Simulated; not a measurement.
# What other settings do to the phonons of SiHg2 (model cell, started as antifluorite)

Which inputs matter for the phonons of SiHg2 (model cell, started as antifluorite), and which break the run?

Program: an electronic-structure code. Level of theory: DFT PBEsol, scalar-relativistic, plane waves, PAW. Results are calculated unless marked as measured.

Report form: the programs' logs are mostly left out.

The structure was built from a prototype and need not be the compound's stable phase.

## 1. The starting structure

Symmetry: Fm-3m, No. 225, cubic system. The conventional cell has a = 6.427 Å, b = 6.427 Å, c = 6.427 Å, α = 90.00°, β = 90.00°, γ = 90.00°. Si has 8 Hg at 2.78 Å nearest. Nearest to Hg lie 4 Si at 2.78 Å. Farther neighbours are not listed.

Coordinates:

```cif
data_structure
_symmetry_space_group_name_H-M 'Fm-3m'
_symmetry_Int_Tables_number 225
_cell_length_a 6.4267
_cell_length_b 6.4267
_cell_length_c 6.4267
_cell_angle_alpha 90.000
_cell_angle_beta 90.000
_cell_angle_gamma 90.000
_cell_volume 265.44
loop_
_atom_site_label
_atom_site_type_symbol
_atom_site_symmetry_multiplicity
_atom_site_Wyckoff_symbol
_atom_site_fract_x
_atom_site_fract_y
_atom_site_fract_z
_atom_site_occupancy
Si1 Si 4 a 0.00000 0.00000 0.00000 1
Hg1 Hg 8 c 0.25000 0.75000 0.75000 1
```

## 2. Linear response at the zone centre

The cell comes from relaxations at this level that are not shown. The zone centre comes first: it holds the modes that light can see, as far as symmetry allows. No field response is asked, since the mesh shows no gap.

Input file input.yaml:

```yaml
crystal:
  lattice:
    - [0.0, 3.2133606144, 3.2133606144]
    - [3.2133606144, 0.0, 3.2133606144]
    - [3.2133606144, 3.2133606144, 0.0]
  atoms:
    - { symbol: Si, position: [0.0, 0.0, 0.0] }
    - { symbol: Hg, position: [0.25, 0.25, 0.25] }
    - { symbol: Hg, position: [0.75, 0.75, 0.75] }
kpoints:
  mp_grid: { grid: [12, 12, 12] }
hamiltonian:
  xc: pbesol
scf:
  occupations: { method: methfessel_paxton, width: 0.15 }
output:
  eigenvalues: true
phonons:
  method: dfpt
```

Command:

```bash
$ dft run input.yaml --threads 4 --pin off --max-ram 7168MiB --backend cpu --events-out ev --progress --plain --runs-dir out
```

Elapsed: 23 s, on 4 threads of Arm Neoverse V1, shared host; peak memory 0.98 GiB.

Numbers from this step:

```
volume per atom                                         : 22.12 Å³
gap on the k-mesh                                       : 0 eV
sum-rule residual before enforcement                    : 3.02e-5 eV/Å²
point group                                             : m-3m
highest optical mode at the zone centre (no LO-TO term) : 127.0 cm⁻¹
lowest optical zone-centre mode                         : 71.52 cm⁻¹
```

Patterns of degenerate modes are one choice out of their space. The modes at Γ (shares of kinetic energy by element, %):

```
mode  frequency (cm⁻¹)  symmetry  Si %  Hg %
   1               0.0  acoustic     7    93
   2               0.0  acoustic     7    93
   3               0.0  acoustic     7    93
   4              71.5       T2g     0   100
   5              71.5       T2g     0   100
   6              71.5       T2g     0   100
   7             127.0       T1u    93     7
   8             127.0       T1u    93     7
   9             127.0       T1u    93     7
```

Displacements in mode 6 (71.5 cm⁻¹), the largest set to 1:
```
Si1  0.00  0.00  0.00
Hg2  0.06  0.00 -1.00
Hg3 -0.06  0.00  1.00
```

Displacements in mode 7 (127.0 cm⁻¹), the largest set to 1:
```
Si1  0.00  0.00  1.00
Hg2  0.00  0.00 -0.07
Hg3  0.00  0.00 -0.07
```

Before it was imposed, the acoustic sum rule was missed by 3.0e-5 eV/Å². Small misses are needed for a sound result but don't prove that mesh and cutoff are converged. The lowest optical mode is real, 71.5 cm⁻¹.

## 3. Response at finite wavevector

Stability and thermal properties need the whole zone. Linear response on a 4×4×4 q mesh gives force constants as far as a supercell of that size would.

Changes to input.yaml since step 2:

```diff
@@ -19 +19,8 @@
   method: dfpt
+  qmesh: [4, 4, 4]
+  temperatures: { t_max: 1000, t_step: 50 }
+  qpath:
+    path:
+      - [[0.0, 0.0, 0.0], [0.5, 0.0, 0.5], [0.625, 0.25, 0.625]]
+      - [[0.375, 0.375, 0.75], [0.0, 0.0, 0.0], [0.5, 0.5, 0.5], [0.5, 0.25, 0.75], [0.5, 0.0, 0.5]]
+    npoints: 10
```

Wall time 20 min (4 threads); peak memory 4.4 GiB; 80 min of CPU time.

This step gave:

| Quantity | Value |
| --- | --- |
| sum-rule residual before enforcement | 2.91e-5 eV/Å² |
| lowest frequency on the path | -16.05 cm⁻¹ |
| highest frequency on the path or at a solved wavevector | 215.2 cm⁻¹ |
| lowest mode on the q mesh (acoustic modes at Γ apart) | -15.39 cm⁻¹ |

Frequencies (cm⁻¹) solved at each irreducible wavevector; negative means imaginary. Frequencies by wavevector, by row:

```
q in reciprocal lattice units  star  mode 1  mode 2  mode 3  mode 4  mode 5  mode 6  mode 7  mode 8  mode 9
                        0 0 0     1       0       0       0    71.5    71.5    71.5     127     127     127
                     0 0 0.25     8    20.3    20.3    51.3    60.9      67      67   145.9   145.9   179.9
                     0 0 -0.5     4    28.1    28.1      36      64      64    70.5   162.6   162.6   214.1
                  0 0.25 0.25     6    18.2    18.2    57.9    58.5    58.5    64.3   160.6   160.6   174.6
                  0 0.25 -0.5    24    24.2    28.1    33.8    52.5    56.1    77.3   175.6   187.8   206.8
                 0 0.25 -0.25    12    26.4    34.6      38    60.4    61.5    69.2   170.5   191.1   201.9
                  0 -0.5 -0.5     3   -14.3    32.4    32.4    37.8    37.8    86.2   182.2   182.2   215.2
              0.25 -0.5 -0.25     6   -15.4    40.1    45.4    45.4    47.2    80.6   203.2   205.3   205.3
```

Symmetry leaves 8 wavevectors to solve. The lowest mode among them, the acoustic zeros apart, lies at q = (0.25, -0.5, -0.25) and is imaginary, 15.4i cm⁻¹, so the energy falls along it.

## 4. Test: Raman by displacements

The change under test: Raman by displacements. Against the base run the input also has a cap on SCF iterations.

input.yaml, the sections that differ from step 3:

```yaml
scf:
  occupations: { method: methfessel_paxton, width: 0.15 }
  max_iter: 80
phonons:
  method: fd
  supercell: [1, 1, 1]
  raman: true
# crystal, kpoints, hamiltonian, output: as in step 3
```

Wall time 0.02 s (4 threads); peak memory 0.031 GiB.

The input was rejected at the start.

The program's message: “Error: invalid value for `phonons.raman`: set with method: fd — Raman tensors are formed of the response to a field inside a basis, which finite displacements do not solve; remove raman or use method: …”

The fault put into the input: Raman tensors asked of finite displacements.

## 5. Test: spin polarisation on

The change under test: spin polarisation on. A non-magnetic cell should fall back to the same result. Against the base run the input also has no q mesh and Gaussian smearing of 0.05 eV.

Input file input.yaml:

```yaml
crystal:
  lattice:
    - [0.0, 3.2133606144, 3.2133606144]
    - [3.2133606144, 0.0, 3.2133606144]
    - [3.2133606144, 3.2133606144, 0.0]
  atoms:
    - { symbol: Si, position: [0.0, 0.0, 0.0], spin: 1.0 }
    - { symbol: Hg, position: [0.25, 0.25, 0.25] }
    - { symbol: Hg, position: [0.75, 0.75, 0.75] }
kpoints:
  mp_grid: { grid: [12, 12, 12] }
hamiltonian:
  xc: pbesol
scf:
  occupations: { method: gaussian, width: 0.05 }
output:
  eigenvalues: true
  populations: true
magnetization:
  spin_polarized: true
phonons:
  method: dfpt
```

Run time: 44 s. Hardware: 4 threads; peak memory 1.4 GiB.

This step gave:

```yaml
sum_rule_residual_before_enforcement: 1.51e-5 eV/Å²
highest_optical_mode_at_the_zone_centre_no_lo_to_term: 126.8 cm⁻¹
lowest_optical_zone_centre_mode: 71.12 cm⁻¹
```

Patterns of degenerate modes are one choice out of their space. The modes at Γ (shares of kinetic energy by element, %):

```
mode  frequency (cm⁻¹)  symmetry  Si %  Hg %
   1               0.0  acoustic     7    93
   2               0.0  acoustic     7    93
   3               0.0  acoustic     7    93
   4              71.1       T2g     0   100
   5              71.1       T2g     0   100
   6              71.1       T2g     0   100
   7             126.8       T1u    93     7
   8             126.8       T1u    93     7
   9             126.8       T1u    93     7
```

With spin polarisation on the modes at Γ move by up to 0.4 cm⁻¹.

## 6. Test: SCF threshold 1e-07 eV

The change under test: SCF threshold 1e-07 eV. Left out, the threshold of a response run is 1e-10 eV or tighter, since second derivatives need a tighter ground state than energies do; the typed value is looser. Against the base run the input also has a 2×2×2 q mesh.

Input file input.yaml:

```yaml
crystal:
  lattice:
    - [0.0, 3.2133606144, 3.2133606144]
    - [3.2133606144, 0.0, 3.2133606144]
    - [3.2133606144, 3.2133606144, 0.0]
  atoms:
    - { symbol: Si, position: [0.0, 0.0, 0.0] }
    - { symbol: Hg, position: [0.25, 0.25, 0.25] }
    - { symbol: Hg, position: [0.75, 0.75, 0.75] }
kpoints:
  mp_grid: { grid: [12, 12, 12] }
hamiltonian:
  xc: pbesol
scf:
  occupations: { method: methfessel_paxton, width: 0.15 }
  convergence: { dr2_threshold: 1.0e-07 }
output:
  eigenvalues: true
phonons:
  method: dfpt
  qmesh: [2, 2, 2]
  temperatures: { t_max: 1000, t_step: 50 }
  qpath:
    path:
      - [[0.0, 0.0, 0.0], [0.5, 0.0, 0.5], [0.625, 0.25, 0.625]]
      - [[0.375, 0.375, 0.75], [0.0, 0.0, 0.0], [0.5, 0.5, 0.5], [0.5, 0.25, 0.75], [0.5, 0.0, 0.5]]
    npoints: 10
```

Run time: 2.2 min. Hardware: 4 threads; peak memory 1.9 GiB; 8.7 min of CPU time.

Numbers from this step:

| Property | Result |
| --- | --- |
| sum-rule residual before enforcement | 9.31e-4 eV/Å² |
| lowest frequency on the path | -14.33 cm⁻¹ |
| highest optical mode at the zone centre (no LO-TO term) | 127.0 cm⁻¹ |
| lowest optical zone-centre mode | 71.52 cm⁻¹ |
| lowest mode on the q mesh (acoustic modes at Γ apart) | -14.33 cm⁻¹ |

Frequencies (cm⁻¹) solved at each irreducible wavevector; negative means imaginary. Frequencies by wavevector, by row:

```
q in reciprocal lattice units  star  mode 1  mode 2  mode 3  mode 4  mode 5  mode 6  mode 7  mode 8  mode 9
                        0 0 0     1       0       0       0    71.5    71.5    71.5     127     127     127
                     0 0 -0.5     4    28.1    28.1      36      64      64    70.5   162.6   162.6   214.1
                  0 -0.5 -0.5     3   -14.3    32.4    32.4    37.8    37.8    86.2   182.2   182.2   215.2
```

Patterns of degenerate modes are one choice out of their space. The modes at Γ (shares of kinetic energy by element, %):

(Unchanged from step 2.)

With SCF threshold 1e-07 eV the modes at Γ move by less than 0.1 cm⁻¹.

## 7. Results

```yaml
highest_optical_mode_at_the_zone_centre_no_lo_to_term_base: 127 cm⁻¹
lowest_optical_zone_centre_mode_base: 71.5 cm⁻¹
highest_optical_mode_at_the_zone_centre_no_lo_to_term_spin_polarisation_on: 127 cm⁻¹
lowest_optical_zone_centre_mode_spin_polarisation_on: 71.1 cm⁻¹
highest_optical_mode_at_the_zone_centre_no_lo_to_term_scf_threshold_1e_07_ev: 127 cm⁻¹
lowest_optical_zone_centre_mode_scf_threshold_1e_07_ev: 71.5 cm⁻¹
```

What this shows: With Raman by displacements the run was refused at the start: Raman tensors asked of finite displacements. With spin polarisation on the modes at Γ move by up to 0.4 cm⁻¹. With SCF threshold 1e-07 eV the modes at Γ move by less than 0.1 cm⁻¹. The base run itself has imaginary modes: it ran to its end, but the structure is not a minimum. With no gap, or one that is small against the smearing, the frequencies hang on the k mesh and the smearing, most of all near Kohn anomalies. Spin-orbit coupling is left out, which can matter for the heavy elements here. The starting cell was built on a prototype and not taken from a measurement, so the phase need not exist. These are harmonic frequencies at zero temperature: anharmonic shifts, linewidths and thermal expansion are left out.

[Logs are printed without paths, hosts, clocks, repeated set-up lines and the standing remarks that a program may print on its own settings, such as how far it seeks lower states.]

[Hosts, paths, dates, database ids (printed as entryN), source tags and the programs' standing remarks are cut or masked in the printed files.]
